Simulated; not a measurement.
Entries from a set of simulations; values are calculated unless marked as measured.

### How much does Ti in Co(0001), 2x2 scatter?

The cell holds 64 atoms: 63 Co and 1 Ti. Cell: a = 5.011 Å, b = 5.011 Å, c = 32.714 Å, α = 90.0°, β = 90.0°, γ = 120.0°. It derives from Co. Regions: lead, 40 atoms (40 Co); scattering region, 24 atoms (23 Co and 1 Ti). The structure is stacked along c, and the current runs across the ab planes.

| Property | Result |
| --- | --- |
| method | plane-wave DFT, PBE, PAW files, collinear spin; ballistic transport by layer matching (Landauer), zero bias; PAW set soft_1 (and 1 further level or step) |
| program | unnamed code |
| settings of one run | cutoff 420 eV, 5×5×1 k-mesh, Fermi-Dirac occupations, smearing width 0.1 eV, face Co(0001), defect Ti, site substitutional, lateral cell 2x2, PAW set soft 1, starting moments on Co, summing to 126 μB |
| cost | 1 run, 18 min in all on 4 threads of Arm Neoverse V2, shared host (the runs of this entry) |
| notes | The run is spin-polarised, with a total moment of 102.03 μB a cell (absolute 113.63). The program’s warnings: slots ram shed. One magnetic start was tried, and the two spins conduct in parallel without mixing. |
| share of channels that pass, rigid | 0.794 |
| area resistance, rigid | 0.193 fΩ m² |
| resistivity per at.% from the area resistance, times 3/4, rigid | 2.84 µΩ cm |

The plane of defects adds 0.19 fΩ m². Scaled to one atomic per cent that is 3.8 µΩ cm as it stands and 2.8 with the factor 3/4 for isotropic scattering on a spherical Fermi surface; with the reflection in place of the resistance taken as linear in the density it would be 2.3. These are rough estimates of the dilute value, not bounds. One Ti in each 2x2 cell reflects 21 % of the lead's channels.

[Hosts, paths, dates, database ids (printed as entryN), source tags and the programs' standing remarks are cut or masked in the printed files.]
